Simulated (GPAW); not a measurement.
Two runs on ZrSe2 (2H monolayer).

The cell holds 3 atoms: 1 Zr and 2 Se. Cell: a = 3.606 Å, b = 3.606 Å, c = 14.800 Å, α = 90.0°, β = 90.0°, γ = 120.0°. Vacuum lies along c.

```xyz
3
Lattice="3.6056 0.0000 0.0000 -1.8028 3.1226 0.0000 0.0000 0.0000 14.8000" Properties=species:S:1:pos:R:3
Zr    0.0000    2.0817    7.4000
Se    1.8028    1.0409    9.0697
Se    1.8028    1.0409    5.7303
```

The structure was relaxed with LDA. The runs that relaxed it are not among those shown.

The first (GPAW, one-shot HSE06 on LDA, PAW, 9×9×1 mesh, static) moved the gap on the mesh from 0.69 eV to 1.74 eV.

Q: What gap does the second give (GPAW, G0W0 on LDA, PAW, 9×9×1 mesh, 125 bands, screening to 48 eV, full frequency, Hilbert transform)?

1.87 eV, that is +0.13 eV from the first. The hybrid holds a fixed share of exchange, while G0W0 computes the screening of this system.

These stock PAW sets were not made for GW; the filled d or f shell of Se lies in the frozen core, which bears on start and correction.

The many-body steps are scalar-relativistic: spin-orbit coupling is not in them.

Measured cost of this study's runs, whether or not they are used above (GPAW, ZrSe2, 3 atoms, cutoff 450 eV), all on 8 MPI ranks of Intel Xeon 6975P-C (Granite Rapids), shared host:

| run | level | k-mesh | bands | screening cutoff | frequencies | wall time |
| --- | --- | --- | --- | --- | --- | --- |
| SCF | LDA | 12×12×1 | – | – | – | 14 s |
| states at fixed density | LDA | 9×9×1 | 280 | – | – | 86 s |
| G0W0 | LDA | 9×9×1 | 125 | 48 eV | full frequency | 2.6 min |
| hybrid levels | HSE06 on LDA | 9×9×1 | – | – | – | 6.5 s |

Each time is that of one step. Some steps read the files of earlier runs, which need not all be listed here.

[Paths, hosts, dates, memory and timing lines, banners, echoed tables and standing remarks are left out of the program output.]

[Logs are printed without paths, hosts, clocks, repeated set-up lines and the standing remarks that a program may print on its own settings, such as how far it seeks lower states.]

[Runs of the session that timed out or met a known fault of the program may be left out.]

[Hosts, paths, dates, database ids (printed as entryN), source tags and the programs' standing remarks are cut or masked in the printed files.]
